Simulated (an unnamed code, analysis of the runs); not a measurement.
# Scatterers in a linear Cu chain, part 4 of 6

Aim: how strongly do single defects scatter electrons in this chain?

unnamed code; DFT PBEsol, plane waves, PAW; relaxation of a chain's period (the session's first sound run).

So far, conductance of the junction (G₀): step 5 (the open system, 15 atoms, spin none) 0.667.

## 7. Relaxation of the scattering region, 14 atoms, spin none

This step: DFT PBEsol, plane waves, PAW; relaxation of a junction in a chain, ends held (unnamed code).

System of this step: linear Cu chain, F placed at the side, bridge site. The cell holds 14 atoms: 13 Cu and 1 F. Its edges and angles: a = 7.500 Å, b = 7.500 Å, c = 29.319 Å, α = 90.0°, β = 90.0°, γ = 90.0°. Regions: held atoms, 7 atoms (7 Cu); free atoms, 7 atoms (6 Cu and 1 F). Vacuum lies along a and b. The structure's axis is c.

7 atoms at the defect are free to relax, while 7 stay where the perfect chain has them, so that the ends still repeat as a lead.

The input, input.yaml:

```yaml
crystal:
  lattice:
    - [7.5, 0.0, 0.0]
    - [0.0, 7.5, 0.0]
    - [0.0, 0.0, 29.3187989747]
  atoms:
    - { symbol: Cu, position: [0.5, 0.5, 0.0] }
    - { symbol: Cu, position: [0.5, 0.5, 0.076923077] }
    - { symbol: Cu, position: [0.5, 0.5, 0.153846154] }
    - { symbol: Cu, position: [0.5, 0.5, 0.230769231] }
    - { symbol: Cu, position: [0.5, 0.5, 0.307692308] }
    - { symbol: Cu, position: [0.5, 0.5, 0.384615385] }
    - { symbol: Cu, position: [0.5, 0.5, 0.461538462] }
    - { symbol: Cu, position: [0.5, 0.5, 0.538461538] }
    - { symbol: Cu, position: [0.5, 0.5, 0.615384615] }
    - { symbol: Cu, position: [0.5, 0.5, 0.692307692] }
    - { symbol: Cu, position: [0.5, 0.5, 0.769230769] }
    - { symbol: Cu, position: [0.5, 0.5, 0.846153846] }
    - { symbol: Cu, position: [0.5, 0.5, 0.923076923] }
    - { symbol: F, position: [0.5, 0.681548261, 0.503409208] }
kpoints:
  mp_grid: { grid: [1, 1, 3] }
scf:
  occupations: { method: fermi_dirac, width: 0.05 }
hamiltonian:
  xc: pbesol
relax:
  constraints: [{ sites: [0, 1, 2, 3, 10, 11, 12] }]
  f_tol: 0.03
  max_steps: 40
```

Started as:

```
$ dft run input.yaml --threads 4 --pin off --max-ram 8192MiB --backend cpu --events-out ev --progress --plain --runs-dir out
```

Numbers of over 12 decimals in the logs are rounded to 6 here.

Log:

```text
[...]
Crystal: 14 atoms, lattice volume = 1649.182 Å³
Basis set: ecut = 420 eV, 32305 PW (Γ), exchange–correlation on 108×108×400 points (8 copies of the dense FFT grid, shifted against one another)
Bands: 153, of which v1, the nominal top of the filled ones, is band 127 counted from 1 (126 counted from 0)
Symmetry: 2 space group operations
[...]
k-points: 2 of 3 (time reversal used)
[...]
SCF iter   1: F=—  HF=-86423.573682 eV  |F-HF|=—  |Δ(HF+E_count)|=         —  Δρ=5.96e-3  dr2=7.19e-1  ethr=1.77e-3  ⟨swp⟩=7.5  Hψ=1295  notcnv=0  defer=8
[...]
SCF iter  12: F=-86423.553879 eV  HF=-86423.553889 eV  |F-HF|=1.01e-5  |Δ(HF+E_count)|=   1.33e-5  Δρ=3.01e-5  dr2=1.66e-5  ethr=8.86e-9  ⟨swp⟩=3.0  Hψ=960  notcnv=0
SCF 1 converged in 12 iterations: F = -86423.553879 eV  dr2 = 1.66e-5
[...]
relax step   1: F+E_penalty+E_count = -86423.55387866 eV  Δ(F+E_penalty+E_count) = +0.000e0 eV  max|allowed force component| = 2.457e0 eV/Å  Δτ_max = 0.0000 Å  (12 SCF iters, dr2 threshold 2.25e-5 eV, accepted)
[...]
SCF iter   8: F=-86423.699982 eV  HF=-86423.699998 eV  |F-HF|=1.60e-5  |Δ(HF+E_count)|=   1.70e-6  Δρ=3.91e-5  dr2=2.96e-5  ethr=3.94e-8  ⟨swp⟩=3.0  Hψ=829  notcnv=0
SCF 2 converged in 8 iterations: F = -86423.699982 eV  dr2 = 2.96e-5
relax step   2: F+E_penalty+E_count = -86423.69998164 eV  Δ(F+E_penalty+E_count) = -1.461e-1 eV  max|allowed force component| = 1.582e0 eV/Å  Δτ_max = 0.1097 Å  (8 SCF iters, dr2 threshold 1.00e-4 eV, accepted)
SCF iter   1: F=—  HF=-86423.988671 eV  |F-HF|=—  |Δ(HF+E_count)|=         —  Δρ=7.06e-3  dr2=4.00e-1  ethr=1.17e-3  ⟨swp⟩=6.0  Hψ=1020  notcnv=0  defer=1
[...]
SCF iter  10: F=-86423.884800 eV  HF=-86423.884853 eV  |F-HF|=5.36e-5  |Δ(HF+E_count)|=   1.52e-5  Δρ=5.02e-5  dr2=6.33e-5  ethr=2.58e-8  ⟨swp⟩=3.0  Hψ=795  notcnv=0
SCF 3 converged in 10 iterations: F = -86423.884800 eV  dr2 = 6.33e-5
relax step   3: F+E_penalty+E_count = -86423.88479951 eV  Δ(F+E_penalty+E_count) = -1.848e-1 eV  max|allowed force component| = 2.519e-1 eV/Å  Δτ_max = 0.1918 Å  (10 SCF iters, dr2 threshold 1.00e-4 eV, accepted)
[... from here on, the SCF cycles and remarks between the steps are left out ...]
relax step   4: F+E_penalty+E_count = -86424.07482919 eV  Δ(F+E_penalty+E_count) = -1.900e-1 eV  max|allowed force component| = 3.593e-1 eV/Å  Δτ_max = 0.1954 Å  (13 SCF iters, dr2 threshold 3.96e-6 eV, accepted)
relax step   5: F+E_penalty+E_count = -86424.29507480 eV  Δ(F+E_penalty+E_count) = -2.202e-1 eV  max|allowed force component| = 5.321e-1 eV/Å  Δτ_max = 0.1902 Å  (11 SCF iters, dr2 threshold 8.07e-6 eV, accepted)
relax step   6: F+E_penalty+E_count = -86424.45846354 eV  Δ(F+E_penalty+E_count) = -1.634e-1 eV  max|allowed force component| = 5.348e-1 eV/Å  Δτ_max = 0.1933 Å  (8 SCF iters, dr2 threshold 1.00e-4 eV, accepted)
relax step   7: F+E_penalty+E_count = -86424.62406338 eV  Δ(F+E_penalty+E_count) = -1.656e-1 eV  max|allowed force component| = 4.927e-1 eV/Å  Δτ_max = 0.2000 Å  (8 SCF iters, dr2 threshold 1.00e-4 eV, accepted)
relax step   8: F+E_penalty+E_count = -86424.78059069 eV  Δ(F+E_penalty+E_count) = -1.565e-1 eV  max|allowed force component| = 5.167e-1 eV/Å  Δτ_max = 0.1956 Å  (8 SCF iters, dr2 threshold 1.00e-4 eV, accepted)
relax step   9: F+E_penalty+E_count = -86424.88033362 eV  Δ(F+E_penalty+E_count) = -9.974e-2 eV  max|allowed force component| = 4.575e-1 eV/Å  Δτ_max = 0.1983 Å  (7 SCF iters, dr2 threshold 1.00e-4 eV, accepted)
relax step  10: F+E_penalty+E_count = -86424.93392676 eV  Δ(F+E_penalty+E_count) = -5.359e-2 eV  max|allowed force component| = 3.391e-1 eV/Å  Δτ_max = 0.1948 Å  (6 SCF iters, dr2 threshold 1.00e-4 eV, accepted)
relax step  11: F+E_penalty+E_count = -86424.97255435 eV  Δ(F+E_penalty+E_count) = -3.863e-2 eV  max|allowed force component| = 2.539e-1 eV/Å  Δτ_max = 0.2000 Å  (7 SCF iters, dr2 threshold 6.32e-5 eV, accepted)
relax step  12: F+E_penalty+E_count = -86425.00093287 eV  Δ(F+E_penalty+E_count) = -2.838e-2 eV  max|allowed force component| = 1.350e-1 eV/Å  Δτ_max = 0.1902 Å  (7 SCF iters, dr2 threshold 3.54e-5 eV, accepted)
relax step  13: F+E_penalty+E_count = -86425.02047772 eV  Δ(F+E_penalty+E_count) = -1.954e-2 eV  max|allowed force component| = 8.788e-2 eV/Å  Δτ_max = 0.1906 Å  (9 SCF iters, dr2 threshold 5.15e-6 eV, accepted)
relax step  14: F+E_penalty+E_count = -86425.03539378 eV  Δ(F+E_penalty+E_count) = -1.492e-2 eV  max|allowed force component| = 5.302e-2 eV/Å  Δτ_max = 0.1938 Å  (10 SCF iters, dr2 threshold 2.18e-6 eV, accepted)
relax step  15: F+E_penalty+E_count = -86425.04598614 eV  Δ(F+E_penalty+E_count) = -1.059e-2 eV  max|allowed force component| = 4.431e-2 eV/Å  Δτ_max = 0.1944 Å  (11 SCF iters, dr2 threshold 1.02e-6 eV, accepted)
relax step  16: F+E_penalty+E_count = -86425.05001839 eV  Δ(F+E_penalty+E_count) = -4.032e-3 eV  max|allowed force component| = 2.053e-1 eV/Å  Δτ_max = 0.1950 Å  (14 SCF iters, accepted)
relax step  17: F+E_penalty+E_count = -86425.05999746 eV  Δ(F+E_penalty+E_count) = -9.979e-3 eV  max|allowed force component| = 2.341e-2 eV/Å  Δτ_max = 0.1929 Å  (8 SCF iters, dr2 threshold 2.94e-5 eV, accepted)
relax step  18: F+E_penalty+E_count = -86425.06000202 eV  Δ(F+E_penalty+E_count) = -4.563e-6 eV  max|allowed force component| = 2.308e-2 eV/Å  Δτ_max = 0.0000 Å  (8 SCF iters, accepted)
relax step  19: F+E_penalty+E_count = -86425.06443662 eV  Δ(F+E_penalty+E_count) = -4.435e-3 eV  max|allowed force component| = 3.398e-2 eV/Å  Δτ_max = 0.1949 Å  (15 SCF iters, accepted)
relax step  20: F+E_penalty+E_count = -86425.06444408 eV  Δ(F+E_penalty+E_count) = -7.458e-6 eV  max|allowed force component| = 4.842e-2 eV/Å  Δτ_max = 0.1932 Å  (12 SCF iters, dr2 threshold 1.12e-6 eV, accepted)
relax step  21: F+E_penalty+E_count = -86425.06610838 eV  Δ(F+E_penalty+E_count) = -1.664e-3 eV  max|allowed force component| = 7.602e-3 eV/Å  Δτ_max = 0.0600 Å  (9 SCF iters, dr2 threshold 2.34e-6 eV, accepted)
[...]
SCF iter   5: F=-86425.066109 eV  HF=-86425.066109 eV  |F-HF|=2.17e-8  |Δ(HF+E_count)|=   1.16e-8  Δρ=1.62e-6  dr2=3.47e-8  ethr=3.94e-11  ⟨swp⟩=4.0  Hψ=816  notcnv=0
SCF 22 converged in 5 iterations: F = -86425.066109 eV  dr2 = 3.47e-8
relax step  22: F+E_penalty+E_count = -86425.06610902 eV  Δ(F+E_penalty+E_count) = -6.385e-7 eV  max|allowed force component| = 7.613e-3 eV/Å  Δτ_max = 0.0000 Å  (5 SCF iters, accepted)
SCF converged after 5 iterations
Free energy (F): -86425.066109 eV
[...]
Internal energy: -86424.965063 eV  (E = F + TS)
E sigma→0 (E₀):  -86425.015586 eV
Entropy (-TS):   -0.101046 eV (-7.218 meV/atom)
Fermi energy:    -3.023786 eV
[...]
--- Forces (eV/Å), atoms counted from 1 ---
  atom   1  Cu     0.00000000     0.05432369     0.00000926
  atom   2  Cu    -0.00000000    -0.02385893    -0.02544377
  atom   3  Cu     0.00000000    -0.15546775     0.04414724
  atom   4  Cu     0.00000000     0.14861268     0.41306432
  atom   5  Cu    -0.00000000     0.00627947    -0.00274838
  atom   6  Cu    -0.00000000    -0.00592279    -0.00132604
  atom   7  Cu    -0.00000000     0.00178802    -0.00114016
  atom   8  Cu     0.00000000     0.00078037     0.00724432
  atom   9  Cu    -0.00000000    -0.00681407    -0.00082802
  atom  10  Cu     0.00000000     0.00761271     0.00297920
  atom  11  Cu    -0.00000000     0.14798996    -0.41395344
  atom  12  Cu    -0.00000000    -0.15546860    -0.04416146
  atom  13  Cu     0.00000000    -0.02382714     0.02543330
  atom  14  F     -0.00000000     0.00398869    -0.00326773
  max |Σ_I F_I| component: 1.63e-5 eV/Å
--- Relaxed structure (22 steps of the walk, 22 accepted, 0 SCFs on fresh bases) ---
  F+E_penalty+E_count = -86425.06610902 eV   max|allowed force component| = 7.613e-3 eV/Å
  atoms:
    - { symbol: Cu, position: [0.5, 0.5, 0.0] }
    - { symbol: Cu, position: [0.5, 0.5, 0.076923] }
    - { symbol: Cu, position: [0.5, 0.5, 0.153846] }
    - { symbol: Cu, position: [0.5, 0.5, 0.230769] }
    - { symbol: Cu, position: [0.5, 0.369172, 0.301514] }
    - { symbol: Cu, position: [0.5, 0.535775, 0.366119] }
    - { symbol: Cu, position: [0.5, 0.413563, 0.436465] }
    - { symbol: Cu, position: [0.5, 0.413893, 0.563520] }
    - { symbol: Cu, position: [0.5, 0.535903, 0.633906] }
    - { symbol: Cu, position: [0.5, 0.369119, 0.698487] }
    - { symbol: Cu, position: [0.5, 0.5, 0.769231] }
    - { symbol: Cu, position: [0.5, 0.5, 0.846154] }
    - { symbol: Cu, position: [0.5, 0.5, 0.923077] }
    - { symbol: F, position: [0.5, 0.397963, 0.500001] }
```

Elapsed: 3.7 min, on 4 threads of Arm Neoverse V2, shared host; peak memory 2.3 GiB.

This run has no spin polarisation, although Cu can carry a moment.

The steps of the relaxation:

```tsv
step	energy less that of the first step (eV)	largest force component (eV/Å)
1	0.0000	2.4575
2	-0.1461	1.5817
3	-0.3309	0.2519
4	-0.5210	0.3593
5	-0.7412	0.5321
6	-0.9046	0.5348
7	-1.0702	0.4927
8	-1.2267	0.5167
9	-1.3265	0.4575
10	-1.3800	0.3391
11	-1.4187	0.2539
12	-1.4471	0.1350
13	-1.4666	0.0879
14	-1.4815	0.0530
15	-1.4921	0.0443
16	-1.4961	0.2053
17	-1.5061	0.0234
18	-1.5061	0.0231
19	-1.5106	0.0340
20	-1.5106	0.0484
21	-1.5122	0.0076
22	-1.5122	0.0076
```

Forces are held to the 2 operations that the run works with; a distortion that breaks them can't arise in this run.

The atoms that moved most (Å):

```tsv
atom	dx	dy	dz	length
F14	0.000	-2.127	-0.100	2.129
Cu10	0.000	-0.982	0.181	0.998
Cu5	0.000	-0.981	-0.181	0.998
Cu7	0.000	-0.648	-0.735	0.980
Cu8	0.000	-0.646	0.735	0.978
Cu9	0.000	0.269	0.543	0.606
Cu6	0.000	0.268	-0.542	0.605
```

Final coordinates:

```cif
data_structure
_symmetry_space_group_name_H-M 'P 1'
_symmetry_Int_Tables_number 1
_cell_length_a 7.5000
_cell_length_b 7.5000
_cell_length_c 29.3188
_cell_angle_alpha 90.000
_cell_angle_beta 90.000
_cell_angle_gamma 90.000
_cell_volume 1649.18
loop_
_atom_site_label
_atom_site_type_symbol
_atom_site_fract_x
_atom_site_fract_y
_atom_site_fract_z
_atom_site_occupancy
Cu1 Cu 0.50000 0.50000 0.00000 1
Cu2 Cu 0.50000 0.50000 0.07692 1
Cu3 Cu 0.50000 0.50000 0.15385 1
Cu4 Cu 0.50000 0.50000 0.23077 1
Cu5 Cu 0.50000 0.36917 0.30151 1
Cu6 Cu 0.50000 0.53578 0.36612 1
Cu7 Cu 0.50000 0.41356 0.43646 1
Cu8 Cu 0.50000 0.41389 0.56352 1
Cu9 Cu 0.50000 0.53590 0.63391 1
Cu10 Cu 0.50000 0.36912 0.69849 1
Cu11 Cu 0.50000 0.50000 0.76923 1
Cu12 Cu 0.50000 0.50000 0.84615 1
Cu13 Cu 0.50000 0.50000 0.92308 1
F14 F 0.50000 0.39796 0.50000 1
```

This step gave:

```
energy at zero smearing : -86425.0156 eV
```

The largest force component on a free atom ends at 0.008 eV/Å, under the limit of 0.03. F ends nearest to Cu at 1.87 Å and Cu at 1.87 Å. 6 atoms of the wire itself, hydrogen apart, moved by over 0.45 Å, up to 1.00 Å.

## 8. The open system, 14 atoms, spin none

This step: DFT PBEsol, plane waves, PAW; transmission of a junction in a chain (unnamed code).

The transmission is computed for this geometry in the same way.

The input, input.yaml:

```yaml
crystal:
  lattice:
    - [7.5, 0.0, 0.0]
    - [0.0, 7.5, 0.0]
    - [0.0, 0.0, 29.3187989747]
  atoms:
    - { symbol: Cu, position: [0.5, 0.5, 0.0] }
    - { symbol: Cu, position: [0.5, 0.5, 0.076923077] }
    - { symbol: Cu, position: [0.5, 0.5, 0.153846154] }
    - { symbol: Cu, position: [0.5, 0.5, 0.230769231] }
    - { symbol: Cu, position: [0.5, 0.36917178, 0.3015135209] }
    - { symbol: Cu, position: [0.5, 0.5357751607, 0.3661190359] }
    - { symbol: Cu, position: [0.5, 0.4135632476, 0.4364648036] }
    - { symbol: Cu, position: [0.5, 0.4138927649, 0.5635203195] }
    - { symbol: Cu, position: [0.5, 0.5359025673, 0.6339062966] }
    - { symbol: Cu, position: [0.5, 0.3691186253, 0.6984865192] }
    - { symbol: Cu, position: [0.5, 0.5, 0.769230769] }
    - { symbol: Cu, position: [0.5, 0.5, 0.846153846] }
    - { symbol: Cu, position: [0.5, 0.5, 0.923076923] }
    - { symbol: F, position: [0.5, 0.3979626604, 0.5000011374] }
kpoints:
  mp_grid: { grid: [1, 1, 5] }
scf:
  occupations: { method: fermi_dirac, width: 0.05 }
hamiltonian:
  xc: pbesol
output:
  transmission:
    e_range: [-2, 2]
    de: 0.035
    kmesh: [1, 1]
    reduced_basis: true
    leads: [[12, 0]]
  dos: { projected: true, e_range: [-4, 3] }
  write_potential: true
  write_density: true
  volumetric_format: npy
```

Log:

```text
[...]
Crystal: 14 atoms, lattice volume = 1649.182 Å³
Basis set: ecut = 420 eV, 32305 PW (Γ)
Bands: 153, of which v1, the nominal top of the filled ones, is band 127 counted from 1 (126 counted from 0)
Symmetry: 2 space group operations
[...]
k-points: 3 of 5 (time reversal used)
[...]
SCF iter   1: F=—  HF=-86425.119679 eV  |F-HF|=—  |Δ(HF+E_count)|=         —  Δρ=7.50e-3  dr2=7.84e-1  ethr=1.77e-3  ⟨swp⟩=7.0  Hψ=1959  notcnv=0  defer=25
[...]
SCF iter  17: F=-86425.065986 eV  HF=-86425.065986 eV  |F-HF|=2.45e-8  |Δ(HF+E_count)|=   2.36e-8  Δρ=1.72e-6  dr2=4.81e-8  ethr=3.94e-11  ⟨swp⟩=3.0  Hψ=1056  notcnv=0
SCF 1 converged in 17 iterations: F = -86425.065986 eV  dr2 = 4.81e-8
[...]
transmission: 37 of 222 steps passed
transmission: 74 of 222 steps passed
[...]
transmission: 222 of 222 steps passed
[...]
SCF converged after 17 iterations
Free energy (F): -86425.065986 eV
[...]
Internal energy: -86424.964490 eV  (E = F + TS)
E sigma→0 (E₀):  -86425.015238 eV
Entropy (-TS):   -0.101496 eV (-7.250 meV/atom)
Fermi energy:    -3.023369 eV
[...]
--- Band table (eV) ---
  k-point 0: bands = [... 123 lower, -3.2724, -3.2008, -3.1694, -3.1564, -2.9809, -2.2873, -1.6558, -0.6856, ... 22 higher]
  k-point 1: bands = [... 123 lower, -3.2836, -3.2008, -3.1705, -3.1562, -2.9447, -2.3381, -1.6033, -0.7098, ... 22 higher]
  k-point 2: bands = [... 123 lower, -3.2976, -3.2008, -3.1714, -3.1560, -2.8828, -2.4199, -1.5206, -0.7605, ... 22 higher]
--- Transmission ---
  basis      : 497 plane waves across, 37 finite elements along
  points     : 1, standing for a mesh of 1 x 1
[...]
filled         : 92.8 meV over the level at which it is neutral
    channels       : 1.000000e0 a spin
[...]
junction   : crystal 0 to crystal 0, 0.43 to 27.49 Å
    transmission   : 1.208471e-1 a spin
[...]
conductance    : 1.6552e13 S/m² at 300 K (1.6725e13 on every other energy)
[...]
resistance     : 5.3296e-2 Ω µm² beyond half of each lead's own
```

It took 60 s on 4 threads; peak memory 3.3 GiB.

Numbers from this step:

```yaml
energy_at_zero_smearing: -86425.0152 eV
transmission_at_the_energy_nearest_the_fermi_level_one_spin: 0.1208
step_of_the_lead_s_hamiltonian: 65.6 meV
conductance_of_the_junction: 0.1202 G₀
```

The transmission, one spin by energy, zero at the Fermi level:

```tsv
energy (eV)	transmission, one spin
-2.000	0.257
-1.790	0.392
-1.755	0.922
-1.615	0.589
-1.440	0.837
-1.405	0.704
-1.265	0.723
-1.195	0.615
-0.985	0.0294
-0.810	1.96
-0.600	1.91
-0.390	0.0590
-0.215	0.0417
-0.005	0.121
0.205	0.135
0.415	0.132
0.590	0.122
0.800	0.106
1.010	0.0895
1.185	0.0779
1.395	0.0673
1.605	0.0610
1.815	0.0598
```

The open channels of the lead, one spin by energy, zero at the Fermi level:

energy (eV), open channels of the lead, one spin and a bar from the least value:
```
   -2.000       1.00 
   -1.895       3.00 ############
   -1.790       3.00 ############
   -1.685       3.00 ############
   -1.615       3.00 ############
   -1.510       3.00 ############
   -1.405       3.00 ############
   -1.300       3.00 ############
   -1.195       4.00 ##################
   -1.090       4.00 ##################
   -0.985       5.00 ########################
   -0.915       6.00 ##############################
   -0.810       6.00 ##############################
   -0.705       6.00 ##############################
   -0.600       6.00 ##############################
   -0.495       4.00 ##################
   -0.390       4.00 ##################
   -0.285       4.00 ##################
   -0.215       4.00 ##################
   -0.110       1.00 
   -0.005       1.00 
    0.100       1.00 
    0.205       1.00 
    0.310       1.00 
    0.415       1.00 
    0.485       1.00 
    0.590       1.00 
    0.695       1.00 
    0.800       1.00 
    0.905       1.00 
    1.010       1.00 
    1.115       1.00 
    1.185       1.00 
    1.290       1.00 
    1.395       1.00 
    1.500       1.00 
    1.605       1.00 
    1.710       1.00 
    1.815       1.00 
    1.885       1.00
```

Projected DOS an atom over height of the atomic layer and energy from the Fermi level. Layers: Cu Cu Cu Cu Cu Cu Cu F Cu Cu Cu Cu Cu Cu (hydrogen named only where alone); broadened by a Gaussian of 0.15 eV, since few k-points sample the long cell.

Ten even steps from '0' (0.0 states/eV) to '9' (12.0 states/eV), each cell a mean:
```
00000000000000
00000000000000
00000000000000
00000000000000
00000000000000
10000000000000
23210000000123
35541130311455
68774470744778
86675490945766
43346450546433
21225420245221
22223510153222
22212300032122
00001200021000
00001100011000
00001100011000
00001100011000
00000000000000
00000000000000
00000000000000
00000000000000
```
Columns: height of the atomic layer (Å) from 0 to 27.1 (not evenly spaced); rows upwards: energy from the Fermi level (eV) from -3.98 to 1.47.

The conductance is 0.120 G₀, with 1 channel a spin open in the lead. The lead's Hamiltonian steps by 65.6 meV, which the program calls too much for a lead. The largest term of the program's error estimate is 18 %.

## 9. Conductance and thermopower from T(E), 14 atoms

This step: Landauer integrals over the computed T(E), interpolated linearly between its energies (analysis of the runs above).

This step gave:

```
conductance at 300 K, interpolated from T(E) : 0.1201 G₀
thermopower at 300 K                         : -9.338 μV/K
Lorenz number over L0                        : 0.9703
```

T(E) held rigid; rough near sharp steps of T(E). Conductance at 300 K against shift of the leads' level:

```tsv
shift of the leads' level (eV)	conductance at 300 K (G₀)
-1.65	0.603
-1.55	0.543
-1.40	0.694
-1.30	0.632
-1.20	0.642
-1.10	0.355
-0.95	0.299
-0.85	1.24
-0.75	1.00
-0.65	1.65
-0.50	0.587
-0.40	0.113
-0.30	0.0351
-0.15	0.102
-0.05	0.111
0.05	0.126
0.15	0.133
0.30	0.135
0.40	0.132
0.50	0.127
0.65	0.117
0.75	0.110
0.85	0.102
0.95	0.0941
1.10	0.0833
1.20	0.0771
1.30	0.0717
1.40	0.0672
1.55	0.0623
1.65	0.0604
```

T(E) held rigid; rough near sharp steps of T(E). Thermopower at 300 K against shift of the leads' level:

```tsv
shift of the leads' level (eV)	thermopower at 300 K (μV/K)
-1.65	12.4
-1.55	-10.5
-1.45	-4.90
-1.40	11.9
-1.30	-4.51
-1.20	11.6
-1.10	94.3
-1.05	135
-0.95	-164
-0.85	-28.7
-0.75	-9.65
-0.65	-7.95
-0.60	30.9
-0.50	95.0
-0.40	146
-0.30	-4.55
-0.20	-51.8
-0.15	-5.80
-0.05	-12.9
0.05	-6.08
0.15	-2.33
0.20	-1.11
0.30	0.734
0.40	2.14
0.50	3.28
0.60	4.22
0.65	4.61
0.75	5.25
0.85	5.68
0.95	5.90
1.05	5.91
1.10	5.84
1.20	5.54
1.30	5.04
1.40	4.35
1.45	3.93
1.55	2.92
1.65	1.65
```

The two levels move by half the bias each and T(E) is held rigid. Table of current from the zero-bias T(E) by bias:

```tsv
bias (V)	current from the zero-bias T(E) (μA)
0.000	0
0.100	0.926
0.200	1.83
0.300	2.74
0.400	3.63
0.500	4.42
0.600	5.10
0.700	5.77
0.800	6.57
0.900	7.79
1.000	9.90
1.100	13.5
1.200	19.0
1.300	25.8
1.400	32.1
1.500	37.0
1.600	41.6
1.700	46.9
1.800	51.3
1.900	53.7
2.000	54.7
```

The thermopower is -9.34 μV/K. The Lorenz ratio is 0.97, where the Wiedemann-Franz law gives 1. Moving the level by up to 0.1 eV either way gives -13 to -3.9 μV/K.

[end of part 4 of 6]

[Logs are printed without paths, hosts, clocks, repeated set-up lines and the standing remarks that a program may print on its own settings, such as how far it seeks lower states.]

[Hosts, paths, dates, database ids (printed as entryN), source tags and the programs' standing remarks are cut or masked in the printed files.]
